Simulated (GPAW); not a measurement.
An input for GPAW 26.7.0 (BP (honeycomb monolayer)):

```python
import json
import numpy as np
from gpaw.mpi import world
from gpaw.response.g0w0 import G0W0

gw = G0W0('full.gpw',
    filename='gw',
    kpts=[0, 12],
    bands=(2, 6),
    ecut=30,
    nbands=38,
    truncation='2D',
    integrate_gamma='sphere',
    q0_correction=True,
    frequencies={'type': 'nonlinear', 'domega0': 0.15, 'omega2': 15.0},
    eta=0.1,
    nblocksmax=True)
gw.calculate()
res = {mode: {k: v for k, v in r.items() if k != 'sigma_eskwn'}
       for mode, r in gw.all_results.items()}

if world.rank == 0:
    with open('result.json', 'w') as f:
        json.dump(res, f, default=lambda x: x.tolist())
```

```sh
mpirun -n 8 gpaw python run.py
```

The stored states that it reads are on a 15×15×1 mesh. The cell holds 2 atoms: 1 B and 1 P. Its edges and angles: a = 3.216 Å, b = 3.216 Å, c = 11.400 Å, α = 90.0°, β = 90.0°, γ = 120.0°. Vacuum lies along c.

How long will it take on 8 MPI ranks of AMD EPYC 7R43, shared host, and how much memory?

It took 73 s; on shared hardware allow 36 s to 2.4 min. Peak host memory was 2.9 GiB.

The screening grows as filled bands × empty bands × pairs of k points, times the square of the screening basis for the matrix.

[Paths, hosts, dates, memory and timing lines, banners, echoed tables and standing remarks are left out of the program output.]

[Logs are printed without paths, hosts, clocks, repeated set-up lines and the standing remarks that a program may print on its own settings, such as how far it seeks lower states.]

[Runs of the session that timed out or met a known fault of the program may be left out.]

[Hosts, paths, dates, database ids (printed as entryN), source tags and the programs' standing remarks are cut or masked in the printed files.]
